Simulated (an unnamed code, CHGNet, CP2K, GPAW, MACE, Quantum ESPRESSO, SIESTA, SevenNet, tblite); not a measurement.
# tblite on random packing of Ge16S84 (at. %) (83 atoms): settings against a plane-wave reference

Wanted: tblite inputs and outputs for random packing of Ge16S84 (at. %) (83 atoms), checked against a plane-wave reference.

Program: tblite 0.8.0. Level of theory: the method is named at each step. Results are calculated unless marked as measured.

## Step 1: Set-up

The cell holds 83 atoms: 13 Ge and 70 S. Its edges and angles: a = 12.944 Å, b = 12.944 Å, c = 12.944 Å, α = 90.0°, β = 90.0°, γ = 90.0°. 83 atoms (13 Ge, 70 S) packed at random in a cube at 2.44 g/cm³ and pushed apart as soft spheres; a start for melting by ab initio MD, not an equilibrated structure. Then every atom was moved at random, 0.03 Å r.m.s. a Cartesian component.

The yardstick, on the same geometry:

| Item | Value |
| --- | --- |
| method | Kohn-Sham DFT, PBE, SSSP efficiency 1.3.0 pseudopotentials, plane waves (Quantum ESPRESSO 7.5); sssp-pbe-1.3.0-efficiency, cutoffs 45/360 Ry, Γ point |
| r.m.s. force component | 0.8105 eV/Å |
| longest force | 3.02 eV/Å |
| pressure | -6.826 GPa |
| time | 17 min on 4 MPI ranks of Intel Xeon Platinum 8259CL at 2.50GHz (Skylake/Cascade Lake), shared host |
| CPU time | 67 min |

## Step 2: GFN1-xTB

Method: GFN1-xTB tight binding, diagonalisation.

File run.py:

```python
import numpy as np
from ase.io import read
from tblite.ase import TBLite

atoms = read("structure.xyz")
atoms.calc = TBLite(method="GFN1-xTB", electronic_temperature=580, accuracy=1.0, max_iterations=250, mixer_damping=0.4, verbosity=1)
energy = atoms.get_potential_energy()
forces = atoms.get_forces()
print(f"energy {energy:.6f} eV")
print("forces (eV/A)")
for i, (a, f) in enumerate(zip(atoms, forces)):
    print(f"{i:4d} {a.symbol:2s} {f[0]:10.5f} {f[1]:10.5f} {f[2]:10.5f}")
stress = -atoms.get_stress(voigt=False) * 160.21766
print("stress (GPa, compression positive)")
for row in stress:
    print(" ".join(f"{x:10.4f}" for x in row))
print("charges (e)")
print(np.array2string(atoms.get_charges(), precision=4, suppress_small=True, max_line_width=110, threshold=100000))
```

File structure.xyz:

```xyz
83
Lattice="12.94450 0.00000 0.00000 0.00000 12.94450 0.00000 0.00000 0.00000 12.94450" Properties=species:S:1:pos:R:3 pbc="T T T"
Ge 3.64427 1.13057 12.54969
Ge 2.06439 9.68961 10.71352
Ge 7.21954 1.44810 3.95105
Ge 7.39701 7.68424 7.49642
Ge 2.77388 4.55646 2.00963
Ge 12.02557 3.04532 3.86911
Ge 4.16036 4.56099 5.80587
Ge 10.76413 10.15561 8.29924
Ge 0.05255 0.55118 12.31980
Ge 5.67060 8.88303 9.62773
Ge 6.00754 1.98012 1.59657
Ge 1.42001 7.18523 7.18251
Ge 2.52987 11.92396 2.58657
S 10.61928 12.53105 4.76901
S 1.92821 0.64231 4.24955
S 12.64794 8.72162 6.21582
S 4.60488 2.54994 9.56508
S 1.78129 2.91329 9.86979
S 12.74231 7.61939 2.66773
S 12.60108 0.49021 9.07151
S 7.66586 6.48545 4.23091
S 7.90404 5.36472 10.73837
S 12.31501 10.94224 11.24437
S 11.68047 5.73532 11.57730
S 2.10905 0.46924 9.86345
S 5.20136 9.38735 4.08088
S 6.89372 7.25759 0.88372
S 8.61573 9.68805 9.51473
S 0.15287 5.70231 1.02197
S 1.27387 10.97952 12.81104
S 10.28363 6.68247 4.08671
S 6.98343 11.08761 2.20768
S 0.99504 1.94478 2.32431
S 9.70941 12.06039 0.72256
S 11.56850 1.87087 7.44179
S 7.00168 12.63810 8.89106
S 2.94565 9.00031 1.14391
S 4.28372 9.34813 11.78493
S 9.28418 8.25911 5.85998
S 5.92651 0.89097 10.96464
S 8.06404 4.21758 6.91573
S 4.75037 6.10424 9.65129
S 2.66903 5.05729 12.37947
S 4.04140 6.70163 4.54261
S 4.53498 6.80661 2.21726
S 3.95778 7.46017 7.06122
S 6.04379 4.23363 8.41121
S 9.24600 3.15936 3.95493
S 7.79479 11.31246 11.36475
S 2.60042 8.66116 5.28692
S 3.93396 10.53993 8.85973
S 11.61406 9.86449 2.47861
S 8.32914 8.04850 11.68474
S 5.33663 0.13799 5.26207
S 10.55184 7.82586 9.47952
S 2.57311 7.76424 9.37803
[... 23 atom lines left out ...]
S 0.09178 11.69497 4.59141
S 1.47943 3.16118 4.83205
S 9.74333 5.32174 12.83098
S 8.96277 10.37618 3.26344
```

Launch:

```console
$ OMP_NUM_THREADS=1 python run.py > output.txt
```

The log of the run:

```text
------------------------------------------------------------
  cycle        total energy    energy error   density error
------------------------------------------------------------
      1     -268.7245120311  -2.6825382E+02   4.6060420E-01
      2     -104.2352448328   1.6448927E+02   1.3812850E+00
      3     -159.7102571624  -5.5475012E+01   9.3727159E-01
      4     -258.3639663705  -9.8653709E+01   5.1015604E-01
      5     -274.4998823626  -1.6135916E+01   2.7107137E-01
      6     -273.6120374014   8.8784496E-01   2.6878322E-01
      7     -261.0529732835   1.2559064E+01   4.1800050E-01
      8     -276.2534577070  -1.5200484E+01   1.8167336E-01
      9     -276.2377117117   1.5745995E-02   1.6409692E-01
     10     -278.0102873120  -1.7725756E+00   9.6425468E-02
     11     -277.7709361734   2.3935114E-01   9.0973017E-02
     12     -277.9706222565  -1.9968608E-01   9.4760318E-02
     13     -278.4228917697  -4.5226951E-01   4.8942386E-02
     14     -278.5382761042  -1.1538433E-01   3.1221685E-02
     15     -278.5763683952  -3.8092291E-02   2.3683856E-02
     16     -278.5426795137   3.3688881E-02   2.8672109E-02
     17     -278.5893977139  -4.6718200E-02   1.7811192E-02
     18     -278.5996895267  -1.0291813E-02   1.3705240E-02
     19     -278.6044239392  -4.7344125E-03   1.0266542E-02
     20     -278.6087705488  -4.3466096E-03   8.1973848E-03
     21     -278.6097406015  -9.7005274E-04   7.6906034E-03
     22     -278.6132210265  -3.4804250E-03   3.8077833E-03
     23     -278.6137793939  -5.5836740E-04   2.1517187E-03
     24     -278.6140184117  -2.3901783E-04   1.0692906E-03
     25     -278.6140471401  -2.8728398E-05   7.2783274E-04
     26     -278.6140665031  -1.9362953E-05   5.8382609E-04
     27     -278.6140850351  -1.8532050E-05   3.1136985E-04
     28     -278.6140871786  -2.1435291E-06   2.4520254E-04
     29     -278.6140889039  -1.7253102E-06   1.7174643E-04
     30     -278.6140900630  -1.1590924E-06   1.1878744E-04
     31     -278.6140904234  -3.6040893E-07   9.3873389E-05
     32     -278.6140909304  -5.0691830E-07   4.3544568E-05
     33     -278.6140910355  -1.0514543E-07   1.9798649E-05
------------------------------------------------------------
energy -7581.475583 eV
forces (eV/A)
   0 Ge    2.36069    0.16537   -1.23664
   1 Ge    0.06758   -1.79846    1.37801
   2 Ge   -1.10664    1.01631    0.20977
   3 Ge    1.09433    1.74666   -0.97036
   4 Ge    1.73574    0.67537   -1.73798
   5 Ge    1.04133   -1.02569   -1.57920
   6 Ge   -0.15837   -0.70759   -1.54563
   7 Ge   -1.08586   -2.18194    1.31466
   8 Ge   -1.57180   -0.23933   -1.43881
   9 Ge   -0.61558   -0.47527    0.24509
  10 Ge    0.75766    0.79919    0.00963
  11 Ge   -1.01087    1.08996   -0.24922
  12 Ge   -0.09690   -0.18359    2.13660
  13 S     3.39157   -0.30345   -3.45796
  14 S    -0.30203   -1.63217   -1.58549
  15 S     1.91039    1.13353    2.16523
  16 S     1.67318   -0.59285   -0.28806
  17 S    -1.94317   -1.18099    1.18494
  18 S    -2.32953   -0.19737   -3.42335
  19 S     0.14112    1.33194   -1.88727
  20 S     2.48992   -1.46197    0.11274
  21 S     1.48435    1.95727    2.00668
  22 S     2.29995    1.47739    1.30412
  23 S    -0.83096   -0.50380    0.85510
[...]
75 S    -1.47879    1.91152    0.78063
  76 S     0.23938    1.61051   -0.35372
  77 S    -0.19267   -0.83810   -1.66105
  78 S     2.31267    0.05624    0.50174
  79 S    -1.43222    0.85157    1.17821
  80 S    -1.34673   -1.35368    1.42800
  81 S     1.49213   -1.33575   -2.01221
  82 S    -2.50532    0.73280   -3.38201
stress (GPa, compression positive)
  -18.1097     1.0497     0.0140
    1.0497   -14.5537     1.2303
    0.0140     1.2303   -15.8258
charges (e)
[ 0.3389  0.312   0.3235  0.3669  0.2791  0.3881  0.3487  0.3486  0.3179  0.3684  0.25    0.298   0.3133
 -0.0587  0.0325 -0.1328 -0.046  -0.0199  0.0035 -0.0762 -0.077  -0.0994 -0.1308  0.0402 -0.0375 -0.1326
 -0.0782 -0.0198 -0.0977 -0.0948 -0.0766 -0.1165 -0.1961 -0.0034 -0.0277 -0.0637 -0.127  -0.0428 -0.0211
 -0.0689 -0.0705 -0.0927 -0.1086 -0.0294 -0.0355 -0.0736 -0.022  -0.1131 -0.0861 -0.0281 -0.1301 -0.0321
 -0.0738 -0.1794 -0.1022 -0.0895 -0.0924 -0.0641  0.0486 -0.0072 -0.1592 -0.0602 -0.0458 -0.1141 -0.0305
  0.0371 -0.1209  0.0433 -0.0979 -0.0674 -0.0183 -0.1245  0.0354  0.1026 -0.0834 -0.0957 -0.1676 -0.07
  0.0089 -0.0161 -0.068   0.0067  0.0025]
```

Banners, paths, timers and routine set-up lines are dropped from the logs unmarked, and long logs keep their key lines alone; longer cuts are marked.

Against the reference:

```yaml
r_m_s_force_component: 1.417 eV/Å
r_m_s_difference_of_force_components: 742.7 meV/Å
longest_difference_of_force_vectors: 2409 meV/Å
force_difference_over_r_m_s_force: 91.64 %
slope_of_forces_against_the_reference_s: 1.609
correlation_of_force_components: 0.9202
pressure: -16.16 GPa
pressure_difference: -9.337 GPa
```

Length of the force difference by element (eV/Å):

| element | atoms | mean | most |
| --- | --- | --- | --- |
| Ge | 13 | 1.2 | 1.9 |
| S | 70 | 1.2 | 2.4 |

A closer look about S14, which bears the longest force: 11 atoms, nearest first, numbered in the order of the input, with positions taken from that point.

| atom | x | y | z | distance (Å) | Mulliken charge (e) | Fx | Fy | Fz (eV/Å) |
| --- | --- | --- | --- | --- | --- | --- | --- | --- |
| S14 | 0.00 | 0.00 | 0.00 | 0.00 | -0.06 | 3.39 | -0.30 | -3.46 |
| S58 | 0.67 | 0.73 | -2.29 | 2.50 | -0.06 | -1.70 | -1.28 | 1.91 |
| S80 | 2.42 | -0.84 | -0.18 | 2.56 | -0.02 | -1.43 | 0.85 | 1.18 |
| S83 | -1.66 | -2.15 | -1.51 | 3.11 | 0.00 | -2.51 | 0.73 | -3.38 |
| S35 | 0.95 | 2.28 | 2.67 | 3.64 | -0.03 | -0.45 | -1.43 | 1.80 |
| S52 | 0.99 | -2.67 | -2.29 | 3.65 | -0.03 | -0.24 | -1.21 | -0.53 |
| S70 | -1.58 | 2.29 | 2.63 | 3.83 | -0.07 | 1.07 | 2.84 | -0.29 |
| Ge6 | 1.41 | 3.46 | -0.90 | 3.84 | 0.39 | 1.04 | -1.03 | -1.58 |
| S61 | -2.82 | -1.77 | 1.98 | 3.88 | -0.16 | 0.24 | -0.93 | 1.69 |
| S48 | -1.37 | 3.57 | -0.81 | 3.91 | -0.11 | -1.85 | -0.37 | 0.57 |
| Ge3 | -3.40 | 1.86 | -0.82 | 3.96 | 0.32 | -1.11 | 1.02 | 0.21 |

Atoms are counted from 1 here, from 0 in the log.

Forces lie 92 % from the reference's.

## Step 3: What came out

* force difference from the reference: tblite GFN1-xTB, 92 %

Tight binding differs by 92 % (tblite GFN1-xTB); it is another model, with fitted parameters of its own, and the xTB methods hold dispersion. tblite GFN1-xTB: at 92 %, too far off to be of use; its pressure misses by -9.3 GPa. Periodic xTB results under one method name differ between programs and library versions. The reference's pressure holds the uncorrected Pulay stress of its 45 Ry basis, so small pressure differences, and their order, may be the reference's own error. The reference's pressure of -6.8 GPa belongs to a cell and atoms that aren't relaxed at this level. The electronic-structure runs sample only Γ, in a cell whose shortest periodic width is 13 Å, which is coarse for a cell with partly filled levels.

[Also dropped from logs without a mark: logging warnings of Python, and SIESTA's first energy breakdown and zero terms.]

[Logs are printed without paths, hosts, clocks, repeated set-up lines and the standing remarks that a program may print on its own settings, such as how far it seeks lower states.]

[Hosts, paths, dates, database ids (printed as entryN), source tags and the programs' standing remarks are cut or masked in the printed files.]
